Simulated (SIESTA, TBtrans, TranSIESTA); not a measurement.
## Transport through 11 atomic layers of ZnS(001), S-terminated, between Pd(100) leads (relaxed at zero bias, lead layers held)

Aim: how much does the transmission of 11 atomic layers of ZnS(001), S-terminated, between Pd(100) leads (relaxed at zero bias, lead layers held) hang on the level of theory, and what does each level cost? The current runs along the third cell vector; the first and last atoms are layers of the leads.

Method: PBE, numerical atomic orbitals (DZP), PseudoDojo norm-conserving files converted to PSML; other levels are named step by step, in the first sound run; inputs show where later runs differ, in SIESTA 5.4.2, TranSIESTA 5.4.2 and TBtrans 5.4.2.

Most raw output is cut from this account.

In doubt: a PseudoDojo file used here is known to give poor structures and forces, which bears on pressures, cells, forces and phonons.

## Step 1: Set-up

The cell holds 37 atoms: 26 Pd, 6 S and 5 Zn. Its edges and angles: a = 3.940 Å, b = 3.940 Å, c = 40.133 Å, α = 90.0°, β = 90.0°, γ = 90.0°. Regions: left electrode layer, 8 atoms (8 Pd); scattering region, 21 atoms (10 Pd, 6 S and 5 Zn); right electrode layer, 8 atoms (8 Pd). The structure's axis is c.

## Step 2: Relaxing the channel

Contact distances set the coupling to the leads, so they are relaxed before any transport step; the lead layers are held so that they stay copies of the electrode cell.

RELAX.fdf reads:

```
SystemLabel RELAX
NumberOfAtoms 37
NumberOfSpecies 3
%block ChemicalSpeciesLabel
  1 46 Pd
  2 16 S
  3 30 Zn
%endblock ChemicalSpeciesLabel
LatticeConstant 1.0 Ang
%block LatticeVectors
  3.940000 0.000000 0.000000
  0.000000 3.940000 0.000000
  0.000000 0.000000 40.133425
%endblock LatticeVectors
AtomicCoordinatesFormat Ang
%block AtomicCoordinatesAndAtomicSpecies
  0.000000 0.000000 0.985000 1
  1.970000 1.970000 0.985000 1
  1.970000 0.000000 2.955000 1
  0.000000 1.970000 2.955000 1
  0.000000 0.000000 4.925000 1
  1.970000 1.970000 4.925000 1
  1.970000 0.000000 6.895000 1
  0.000000 1.970000 6.895000 1
  0.000000 0.000000 8.865000 1
  1.970000 1.970000 8.865000 1
  1.970000 0.000000 10.835000 1
  0.000000 1.970000 10.835000 1
  0.000000 0.000000 12.406464 2
  1.970000 0.000000 13.741514 3
  1.970000 1.970000 15.076564 2
  0.000000 1.970000 16.411613 3
  0.000000 0.000000 17.746663 2
  1.970000 0.000000 19.081713 3
  1.970000 1.970000 20.416762 2
  0.000000 1.970000 21.751812 3
  0.000000 0.000000 23.086862 2
  1.970000 0.000000 24.421911 3
  1.970000 1.970000 25.756961 2
  1.970000 0.000000 27.328425 1
  0.000000 1.970000 27.328425 1
  0.000000 0.000000 29.298425 1
  1.970000 1.970000 29.298425 1
  1.970000 0.000000 31.268425 1
  0.000000 1.970000 31.268425 1
  0.000000 0.000000 33.238425 1
  1.970000 1.970000 33.238425 1
  1.970000 0.000000 35.208425 1
  0.000000 1.970000 35.208425 1
  0.000000 0.000000 37.178425 1
  1.970000 1.970000 37.178425 1
  1.970000 0.000000 39.148425 1
  0.000000 1.970000 39.148425 1
%endblock AtomicCoordinatesAndAtomicSpecies
XC.Functional GGA
XC.Authors PBE
PAO.BasisSize DZP
PAO.EnergyShift 0.01 Ry
PAO.SplitNorm 0.15
Mesh.Cutoff 250 Ry
ElectronicTemperature 800 K
Spin non-polarized
MaxSCFIterations 70
SCF.MustConverge true
SCF.DM.Tolerance 0.001
SCF.H.Tolerance 0.01 eV
SCF.Mixer.Method Pulay
SCF.Mixer.Weight 0.05
SCF.Mixer.History 10
WriteMullikenPop 1
%block kgrid.MonkhorstPack
  5 0 0 0.0
  0 5 0 0.0
  0 0 1 0.0
%endblock kgrid.MonkhorstPack
Diag.ParallelOverK true
MD.TypeOfRun Broyden
MD.Steps 16
MD.MaxForceTol 0.08 eV/Ang
MD.MaxDispl 0.15 Ang
Geometry.Must.Converge false
WriteForces true
WriteMDXmol true
%block Geometry.Constraints
  atom [1 -- 8]
  atom [30 -- 37]
%endblock Geometry.Constraints
```

Started as:

```sh
$ OMP_NUM_THREADS=1 mpirun -n 4 siesta RELAX.fdf > relax.out
```

Wall time 10 min (4 MPI ranks of Arm Neoverse V2, shared host); peak memory 1.4 GiB.

Relaxation path:

| step | energy less that of the first step (eV) |
| --- | --- |
| 1 | 0.0000 |
| 2 | -0.0433 |
| 3 | -0.1311 |
| 4 | -0.1403 |
| 5 | -0.1474 |

The atoms that moved most (Å):

| atom | dx | dy | dz | length |
| --- | --- | --- | --- | --- |
| Pd12 | 0.000 | 0.000 | 0.117 | 0.117 |
| Pd25 | 0.000 | 0.000 | -0.116 | 0.116 |
| Pd24 | 0.000 | 0.000 | 0.034 | 0.034 |
| Pd11 | 0.000 | 0.000 | -0.033 | 0.033 |
| Pd9 | 0.000 | 0.000 | 0.032 | 0.032 |
| Pd26 | 0.000 | 0.000 | 0.031 | 0.031 |
| Pd27 | 0.000 | 0.000 | -0.030 | 0.030 |
| Pd10 | 0.000 | 0.000 | -0.029 | 0.029 |

The relaxed structure:

```xyz
37
Lattice="3.9400 0.0000 0.0000 0.0000 3.9400 0.0000 0.0000 0.0000 40.1334" Properties=species:S:1:pos:R:3 pbc="T T T"
Pd    0.0000    0.0000    0.9850
Pd    1.9700    1.9700    0.9850
Pd    1.9700    0.0000    2.9550
Pd    0.0000    1.9700    2.9550
Pd    0.0000    0.0000    4.9250
Pd    1.9700    1.9700    4.9250
Pd    1.9700    0.0000    6.8950
Pd    0.0000    1.9700    6.8950
Pd    0.0000    0.0000    8.8969
Pd    1.9700    1.9700    8.8365
Pd    1.9700    0.0000   10.8020
Pd    0.0000    1.9700   10.9519
S     0.0000    0.0000   12.3813
Zn    1.9700    0.0000   13.7600
S     1.9700    1.9700   15.0855
Zn    0.0000    1.9700   16.4196
S     0.0000    0.0000   17.7502
Zn    1.9700    0.0000   19.0828
S     1.9700    1.9700   20.4147
Zn    0.0000    1.9700   21.7459
S     0.0000    0.0000   23.0788
Zn    1.9700    0.0000   24.4046
S     1.9700    1.9700   25.7825
Pd    1.9700    0.0000   27.3629
Pd    0.0000    1.9700   27.2119
Pd    0.0000    0.0000   29.3295
Pd    1.9700    1.9700   29.2680
Pd    1.9700    0.0000   31.2642
Pd    0.0000    1.9700   31.2710
Pd    0.0000    0.0000   33.2384
Pd    1.9700    1.9700   33.2384
Pd    1.9700    0.0000   35.2084
Pd    0.0000    1.9700   35.2084
Pd    0.0000    0.0000   37.1784
Pd    1.9700    1.9700   37.1784
Pd    1.9700    0.0000   39.1484
Pd    0.0000    1.9700   39.1484
```

This step gave:

```yaml
free_energy: -126070.1236 eV
fermi_energy: -4.259 eV
orbitals: 667
largest_force_component_on_a_free_atom: 0.05608 eV/Å
geometry_steps: 6
```

The path lists 5 of the run's 6 geometries; the energy of the last one is missing from the table. From the first geometry to the last the energy changes by -0.150 eV.

## Step 3: Bulk run of the lead

This step: PBE, numerical atomic orbitals (DZP), PseudoDojo norm-conserving files converted to PSML; periodic bulk run (SIESTA 5.4.2).

System of this step: principal layer of the lead. The structure is cubic, space group Fm-3m (No. 225). Conventional cell: a = 3.940 Å, b = 3.940 Å, c = 3.940 Å, α = 90.00°, β = 90.00°, γ = 90.00°. Pd has 12 Pd at 2.79 Å nearest.

First the electrode alone: a periodic run of one principal layer, saved for the self-energies. Its Fermi level is the reference for all that follows.

ELEC.fdf reads:

```
SystemLabel ELEC
NumberOfAtoms 8
NumberOfSpecies 3
%block ChemicalSpeciesLabel
  1 46 Pd
  2 16 S
  3 30 Zn
%endblock ChemicalSpeciesLabel
LatticeConstant 1.0 Ang
%block LatticeVectors
  3.940000 0.000000 0.000000
  0.000000 3.940000 0.000000
  0.000000 0.000000 7.880000
%endblock LatticeVectors
AtomicCoordinatesFormat Ang
%block AtomicCoordinatesAndAtomicSpecies
  0.000000 0.000000 0.985000 1
  1.970000 1.970000 0.985000 1
  1.970000 0.000000 2.955000 1
  0.000000 1.970000 2.955000 1
  0.000000 0.000000 4.925000 1
  1.970000 1.970000 4.925000 1
  1.970000 0.000000 6.895000 1
  0.000000 1.970000 6.895000 1
%endblock AtomicCoordinatesAndAtomicSpecies
XC.Functional GGA
XC.Authors PBE
PAO.BasisSize DZP
PAO.EnergyShift 0.01 Ry
PAO.SplitNorm 0.15
Mesh.Cutoff 300 Ry
ElectronicTemperature 300 K
Spin non-polarized
MaxSCFIterations 200
SCF.MustConverge true
SCF.DM.Tolerance 0.0001
SCF.H.Tolerance 0.001 eV
SCF.Mixer.Method Pulay
SCF.Mixer.Weight 0.05
SCF.Mixer.History 10
WriteMullikenPop 1
%block kgrid.MonkhorstPack
  8 0 0 0.0
  0 8 0 0.0
  0 0 12 0.0
%endblock kgrid.MonkhorstPack
Diag.ParallelOverK true
TS.HS.Save true
TS.DE.Save true
```

Started as:

```sh
$ OMP_NUM_THREADS=1 mpirun -n 4 siesta ELEC.fdf > dzp.lead.out
```

The job ended after 25 s (4 MPI ranks; peak memory 0.88 GiB).

Numbers from this step:

```
free energy                                    : -29486.8948 eV
Fermi energy                                   : -5.536 eV
orbitals                                       : 152
largest coupling past the next principal layer : 0 eV
```

SIESTA lists orbital radii in bohr. The longest on the lead's atoms, 7.50 bohr, is 3.97 Å, so two such orbitals overlap up to 7.94 Å; the nearest atoms of layers two apart are 10.05 Å apart. The projectors of the pseudopotentials let the Hamiltonian reach a little farther than the overlap.

A principal layer may touch only the next one. The stored Hamiltonian has no element past the next layer.

## Step 4: The junction at zero bias

This step: PBE, numerical atomic orbitals (DZP), PseudoDojo norm-conserving files converted to PSML; open system by non-equilibrium Green functions (TranSIESTA 5.4.2).

System of this step: 11 atomic layers of ZnS(001), S-terminated, between Pd(100) leads as built, then relaxed. The cell holds 37 atoms: 26 Pd, 6 S and 5 Zn. Its edges and angles: a = 3.940 Å, b = 3.940 Å, c = 40.133 Å, α = 90.0°, β = 90.0°, γ = 90.0°. Regions: left electrode layer, 8 atoms (8 Pd); scattering region, 21 atoms (10 Pd, 6 S and 5 Zn); right electrode layer, 8 atoms (8 Pd). The structure's axis is c.

Now the junction itself. A periodic cycle gives a start, then the density is found from Green functions with open boundaries, summed on a complex contour that starts below the deepest valence shell.

DEV.fdf reads:

```
SystemLabel DEV
NumberOfAtoms 37
NumberOfSpecies 3
%block ChemicalSpeciesLabel
  1 46 Pd
  2 16 S
  3 30 Zn
%endblock ChemicalSpeciesLabel
LatticeConstant 1.0 Ang
%block LatticeVectors
  3.940000 0.000000 0.000000
  0.000000 3.940000 0.000000
  0.000000 0.000000 40.133425
%endblock LatticeVectors
AtomicCoordinatesFormat Ang
%block AtomicCoordinatesAndAtomicSpecies
  0.000000 0.000000 0.985000 1
  1.970000 1.970000 0.985000 1
  1.970000 0.000000 2.955000 1
  0.000000 1.970000 2.955000 1
  0.000000 0.000000 4.925000 1
  1.970000 1.970000 4.925000 1
  1.970000 0.000000 6.895000 1
  0.000000 1.970000 6.895000 1
  0.000000 0.000000 8.896941 1
  1.970000 1.970000 8.836496 1
  1.970000 0.000000 10.802006 1
  -0.000000 1.970000 10.951852 1
  -0.000000 -0.000000 12.381287 2
  1.970000 0.000000 13.760049 3
  1.970000 1.970000 15.085469 2
  0.000000 1.970000 16.419584 3
  -0.000000 0.000000 17.750244 2
  1.970000 0.000000 19.082770 3
  1.970000 1.970000 20.414741 2
  0.000000 1.970000 21.745934 3
  -0.000000 -0.000000 23.078818 2
  1.970000 -0.000000 24.404561 3
  1.970000 1.970000 25.782471 2
  1.970000 -0.000000 27.362887 1
  0.000000 1.970000 27.211932 1
  -0.000000 0.000000 29.329501 1
  1.970000 1.970000 29.268026 1
  1.970000 -0.000000 31.264208 1
  -0.000000 1.970000 31.271044 1
  0.000000 0.000000 33.238425 1
  1.970000 1.970000 33.238425 1
  1.970000 0.000000 35.208425 1
  0.000000 1.970000 35.208425 1
  0.000000 0.000000 37.178425 1
  1.970000 1.970000 37.178425 1
  1.970000 0.000000 39.148425 1
  0.000000 1.970000 39.148425 1
%endblock AtomicCoordinatesAndAtomicSpecies
XC.Functional GGA
XC.Authors PBE
PAO.BasisSize DZP
PAO.EnergyShift 0.01 Ry
PAO.SplitNorm 0.15
Mesh.Cutoff 300 Ry
ElectronicTemperature 300 K
Spin non-polarized
MaxSCFIterations 200
SCF.MustConverge true
SCF.DM.Tolerance 0.002
SCF.H.Tolerance 0.03 eV
TS.SCF.DM.Tolerance 0.0001
TS.SCF.H.Tolerance 2.205e-04 Ry
SCF.Mixer.Method Pulay
SCF.Mixer.Weight 0.05
SCF.Mixer.History 10
WriteMullikenPop 1
%block kgrid.MonkhorstPack
  8 0 0 0.0
  0 8 0 0.0
  0 0 2 0.0
%endblock kgrid.MonkhorstPack
%block TS.Elecs
  Left
  Right
%endblock TS.Elecs
%block TS.Elec.Left
  HS ELEC.TSHS
  DM-init bulk
  chemical-potential Left
  semi-inf-direction -A3
  electrode-position 1
  bulk true
  Eta 0.0001 eV
  Out-of-core false
  tbt.Out-of-core false
%endblock TS.Elec.Left
%block TS.Elec.Right
  HS ELEC.TSHS
  DM-init bulk
  chemical-potential Right
  semi-inf-direction +A3
  electrode-position end -1
  bulk true
  Eta 0.0001 eV
  Out-of-core false
  tbt.Out-of-core false
%endblock TS.Elec.Right
%block TS.ChemPots
  Left
  Right
%endblock TS.ChemPots
%block TS.ChemPot.Left
  mu V/2
  contour.eq
    begin
      C-Left
      T-Left
    end
%endblock TS.ChemPot.Left
%block TS.Contour.C-Left
  part circle
  from -150.0 eV + V/2 to -10 kT + V/2
  points 40
  method g-legendre
%endblock TS.Contour.C-Left
%block TS.Contour.T-Left
  part tail
  from prev to inf
  points 10
  method g-fermi
%endblock TS.Contour.T-Left
%block TS.ChemPot.Right
  mu -V/2
  contour.eq
    begin
      C-Right
      T-Right
    end
%endblock TS.ChemPot.Right
%block TS.Contour.C-Right
  part circle
  from -150.0 eV - V/2 to -10 kT - V/2
  points 40
  method g-legendre
%endblock TS.Contour.C-Right
%block TS.Contour.T-Right
  part tail
  from prev to inf
  points 10
  method g-fermi
%endblock TS.Contour.T-Right
TS.Elecs.Neglect.Principal true
TS.Contours.Eq.Pole 2.5 eV
%block TS.Contours.nEq
  neq
%endblock TS.Contours.nEq
%block TS.Contour.nEq.neq
  part line
  from -|V|/2 - 5 kT to |V|/2 + 5 kT
  delta 0.02 eV
  method mid-rule
%endblock TS.Contour.nEq.neq
Diag.ParallelOverK true
SaveElectrostaticPotential true
DM.UseSaveDM true
SolutionMethod transiesta
TS.Voltage 0 eV
TS.SCF.dQ.Converge false
TS.Contours.nEq.Eta 0.005 eV
```

Started as:

```sh
$ OMP_NUM_THREADS=1 mpirun -n 4 siesta DEV.fdf > dzp.scf0.out
```

Elapsed: 40 min, on 4 MPI ranks; peak memory 1.6 GiB.

The run finished; it serves as a test, and its numbers are not taken as the result.

The cycle met its tolerances with 317 electrons missing, so this case is not a sound solution and its transmission is not used. The charge balance is the check that shows it.

## Step 5: The junction at zero bias, case periodic cell

This step: PBE, numerical atomic orbitals (DZP), PseudoDojo norm-conserving files converted to PSML; periodic run of the junction (SIESTA 5.4.2).

Changed here: periodic cell. A periodic run needs no contour and no self-energies in its cycle; at zero bias it agrees with the open one where the leads screen well.

Changes to DEV.fdf since step 4:

```diff
@@ -64,6 +64,4 @@
 SCF.MustConverge true
-SCF.DM.Tolerance 0.002
-SCF.H.Tolerance 0.03 eV
-TS.SCF.DM.Tolerance 0.0001
-TS.SCF.H.Tolerance 2.205e-04 Ry
+SCF.DM.Tolerance 0.0001
+SCF.H.Tolerance 0.001 eV
 SCF.Mixer.Method Pulay
@@ -161,5 +159,3 @@
 DM.UseSaveDM true
-SolutionMethod transiesta
-TS.Voltage 0 eV
-TS.SCF.dQ.Converge false
-TS.Contours.nEq.Eta 0.005 eV
+SolutionMethod diagon
+TS.HS.Save true
```

Started as:

```sh
$ OMP_NUM_THREADS=1 mpirun -n 4 siesta DEV.fdf > periodic.scf0.out
```

Run time: 17 min. Hardware: 4 MPI ranks; peak memory 1.6 GiB.

Counted from each run's Fermi level, the end layer's on-site energies lie 0.0059 eV from those of the bulk electrode, a small step on average.

## Step 6: T(E) at 0 V

This step: PBE, numerical atomic orbitals (DZP), PseudoDojo norm-conserving files converted to PSML; Hamiltonian of the periodic cell between leads' self-energies (TBtrans 5.4.2).

T(E) comes from the Green function of the saved Hamiltonian with both leads attached, energy by energy.

TBT.fdf reads:

```
TS.Voltage 0 eV
TBT.HS DEV.TSHS
%block TBT.k
  14 0 0 0.0
  0 14 0 0.0
  0 0 1 0.0
%endblock TBT.k
%block TBT.Contour.line
  from -0.62 eV to 0.62 eV
  delta 0.04 eV
  method mid-rule
%endblock TBT.Contour.line
TBT.T.Bulk true
TBT.DOS.Gf true
TBT.T.Eig 0
TBT.Elecs.Eta 0.0001 eV
%include DEV.fdf
```

Started as:

```sh
$ OMP_NUM_THREADS=1 mpirun -n 4 tbtrans TBT.fdf > periodic.tbt0.out
```

Run time: 4.2 min. Hardware: 4 MPI ranks; peak memory 0.23 GiB.

This step gave:

```
transmission at the Fermi level : 0.003305
open channels of the lead       : 3.163
conductance                     : 0.003126 G₀
conductance per area            : 1.56e12 S/m²
```

One spin. Table of transmission by energy, zero at the Fermi level:

| energy (eV) | transmission |
| --- | --- |
| -0.600 | 0.00105 |
| -0.560 | 0.00108 |
| -0.480 | 0.00110 |
| -0.440 | 0.00118 |
| -0.360 | 0.00136 |
| -0.320 | 0.00147 |
| -0.240 | 0.00161 |
| -0.200 | 0.00183 |
| -0.160 | 0.00213 |
| -0.080 | 0.00258 |
| -0.040 | 0.00314 |
| 0.000 | 0.00330 |
| 0.040 | 0.00330 |
| 0.080 | 0.00249 |
| 0.160 | 0.00366 |
| 0.200 | 0.00256 |
| 0.240 | 0.00122 |
| 0.320 | 0.00918 |
| 0.360 | 0.00289 |
| 0.440 | 0.00211 |
| 0.480 | 0.00216 |
| 0.560 | 0.00243 |
| 0.600 | 0.00269 |

At the mean Fermi level; k in fractions of b1, b2. Transmission by k, the first 40 of 100 rows:

| k1 | k2 | weight | t |
| --- | --- | --- | --- |
| -0.4286 | 0 | 0.0102 | 2.30e-4 |
| -0.3571 | 0 | 0.0102 | 1.79e-4 |
| -0.2857 | 0 | 0.0102 | 3.12e-4 |
| -0.2143 | 0 | 0.0102 | 0.001021 |
| -0.1429 | 0 | 0.0102 | 0.01746 |
| -0.07143 | 0 | 0.0102 | 0.0572 |
| 0 | 0 | 0.005102 | 0.05531 |
| 0.5 | 0 | 0.005102 | 2.48e-4 |
| -0.4286 | 0.07143 | 0.0102 | 2.85e-4 |
| -0.3571 | 0.07143 | 0.0102 | 2.41e-4 |
| -0.2857 | 0.07143 | 0.0102 | 8.41e-4 |
| -0.2143 | 0.07143 | 0.0102 | 0.001801 |
| -0.1429 | 0.07143 | 0.0102 | 0.01656 |
| -0.07143 | 0.07143 | 0.0102 | 0.02912 |
| 0 | 0.07143 | 0.0102 | 0.05479 |
| 0.07143 | 0.07143 | 0.0102 | 0.02912 |
| 0.1429 | 0.07143 | 0.0102 | 0.01656 |
| 0.2143 | 0.07143 | 0.0102 | 0.001801 |
| 0.2857 | 0.07143 | 0.0102 | 8.41e-4 |
| 0.3571 | 0.07143 | 0.0102 | 2.41e-4 |
| 0.4286 | 0.07143 | 0.0102 | 2.85e-4 |
| 0.5 | 0.07143 | 0.0102 | 3.72e-4 |
| -0.4286 | 0.1429 | 0.0102 | 1.87e-5 |
| -0.3571 | 0.1429 | 0.0102 | 1.60e-5 |
| -0.2857 | 0.1429 | 0.0102 | 1.92e-4 |
| -0.2143 | 0.1429 | 0.0102 | 3.80e-4 |
| -0.1429 | 0.1429 | 0.0102 | 3.77e-4 |
| -0.07143 | 0.1429 | 0.0102 | 0.008791 |
| 0 | 0.1429 | 0.0102 | 0.03193 |
| 0.07143 | 0.1429 | 0.0102 | 0.008791 |
| 0.1429 | 0.1429 | 0.0102 | 3.77e-4 |
| 0.2143 | 0.1429 | 0.0102 | 3.80e-4 |
| 0.2857 | 0.1429 | 0.0102 | 1.92e-4 |
| 0.3571 | 0.1429 | 0.0102 | 1.60e-5 |
| 0.4286 | 0.1429 | 0.0102 | 1.87e-5 |
| 0.5 | 0.1429 | 0.0102 | 4.19e-5 |
| -0.4286 | 0.2143 | 0.0102 | 2.86e-6 |
| -0.3571 | 0.2143 | 0.0102 | 1.46e-5 |
| -0.2857 | 0.2143 | 0.0102 | 9.02e-5 |
| -0.2143 | 0.2143 | 0.0102 | 2.49e-4 |

Mulliken DOS an atom, one spin over height of the atomic layer and energy from the Fermi level.

log10 of the mean of each cell in states/eV. Values, 12 rows by 16 columns:
```
-0.1 -1.1 -1.1 -1.6 -1.9 -2.3 -2.6 -2.7 -2.6 -2.3 -1.9 -1.6 -1.1 -0.9 -0.9 -0.9
-0.2 -0.6 -0.5 -1.5 -1.7 -2.2 -2.5 -2.7 -2.5 -2.2 -1.8 -1.5 -0.5 -0.6 -0.7 -0.8
-0.3 -0.7 -0.7 -1.5 -1.7 -2.2 -2.4 -2.6 -2.4 -2.2 -1.7 -1.5 -0.7 -0.7 -0.8 -0.9
-0.2 -0.5 -0.6 -1.5 -1.6 -2.1 -2.3 -2.6 -2.3 -2.1 -1.6 -1.4 -0.6 -0.5 -0.6 -0.7
 0.2 -0.4 -0.5 -1.3 -1.5 -2.0 -2.3 -2.6 -2.3 -2.0 -1.5 -1.3 -0.5 -0.4 -0.3 -0.2
 0.4 -0.2 -0.5 -1.2 -1.5 -2.0 -2.2 -2.6 -2.2 -2.0 -1.5 -1.2 -0.5 -0.2 -0.1  0.0
 0.6 -0.1 -0.5 -1.1 -1.4 -2.0 -2.1 -2.5 -2.1 -2.0 -1.4 -1.2 -0.4  0.0  0.1  0.2
 0.7 -0.1 -0.6 -1.1 -1.4 -2.1 -2.2 -2.6 -2.2 -2.1 -1.4 -1.1 -0.6  0.0  0.2  0.2
 0.6 -0.1 -0.6 -1.2 -1.4 -2.2 -2.2 -2.7 -2.2 -2.2 -1.4 -1.2 -0.6 -0.1  0.1  0.1
 0.6 -0.2 -0.7 -1.3 -1.6 -2.3 -2.3 -2.7 -2.3 -2.3 -1.6 -1.3 -0.7 -0.1  0.1  0.0
 0.6 -0.3 -0.8 -1.4 -1.6 -2.4 -2.4 -2.8 -2.4 -2.4 -1.6 -1.4 -0.8 -0.2  0.0  0.0
 0.7 -0.3 -0.8 -1.4 -1.7 -2.4 -2.4 -2.8 -2.4 -2.4 -1.7 -1.4 -0.8 -0.2  0.0 -0.1
```
Columns: height of the atomic layer (Å) from 8.87 to 31.3 (not evenly spaced); rows upwards: energy from the Fermi level (eV) from -0.6 to 0.6.

One spin. Open channels of the lead against energy, zero at the Fermi level:

| energy (eV) | open channels of the lead |
| --- | --- |
| -0.600 | 4.65 |
| -0.560 | 4.42 |
| -0.520 | 4.45 |
| -0.480 | 4.57 |
| -0.440 | 4.55 |
| -0.400 | 4.77 |
| -0.360 | 4.65 |
| -0.320 | 4.73 |
| -0.280 | 4.79 |
| -0.240 | 4.61 |
| -0.200 | 4.65 |
| -0.160 | 4.95 |
| -0.120 | 4.61 |
| -0.080 | 4.26 |
| -0.040 | 3.65 |
| 0.000 | 3.16 |
| 0.040 | 2.69 |
| 0.080 | 2.27 |
| 0.120 | 1.98 |
| 0.160 | 1.98 |
| 0.200 | 1.68 |
| 0.240 | 1.47 |
| 0.280 | 1.19 |
| 0.320 | 1.19 |
| 0.360 | 1.19 |
| 0.400 | 1.23 |
| 0.440 | 1.31 |
| 0.480 | 1.31 |
| 0.520 | 1.31 |
| 0.560 | 1.29 |
| 0.600 | 1.29 |

One spin; device region. The density of states, device by energy, zero at the Fermi level; read off at these points:

energy (eV), density of states, device (states/eV) and a bar:
```
   -0.600       17.1 ######################
   -0.560       16.2 ####################
   -0.480       16.3 #####################
   -0.440       15.4 ###################
   -0.360       15.9 ####################
   -0.320       17.0 ######################
   -0.240       18.2 #######################
   -0.200       20.2 ##########################
   -0.160       22.8 ##############################
   -0.080       20.7 ###########################
   -0.040       20.5 ###########################
    0.000       13.3 ################
    0.040       14.0 #################
    0.080       11.1 #############
    0.160        7.3 #######
    0.200        6.4 ######
    0.240        4.2 ###
    0.320        3.1 #
    0.360        2.7 #
    0.440        4.2 ###
    0.480        3.8 ##
    0.560        3.0 #
    0.600        2.2
```

The conductance is 0.00313 G0. The layers next to the electrodes carry up to 6.0 times the density of states of their neighbours, as a mean over the energy window, which a clean join to the bulk electrodes would not give, so these densities of states aren't the junction's own. In two junctions of this kind that were run again with their own Hamiltonian in the electrode layers, the excess vanished and the conductance moved by 4 and 5 % (one of them with a smaller broadening too); single k-points can move more. By hand: With G0 = 2e²/h = 77.48 µS, G = 0.00313 × 77.48 µS = 0.242 µS, a resistance of 4.13 MΩ a cell. Per area that is a resistance of 0.641 Ω µm². The largest transmission lies at k = (-0.07, 0.00), 0.057.

(Part 1 of 2 ends here.)

[Logs are printed without paths, hosts, clocks, repeated set-up lines and the standing remarks that a program may print on its own settings, such as how far it seeks lower states.]

[Hosts, paths, dates, database ids (printed as entryN), source tags and the programs' standing remarks are cut or masked in the printed files.]
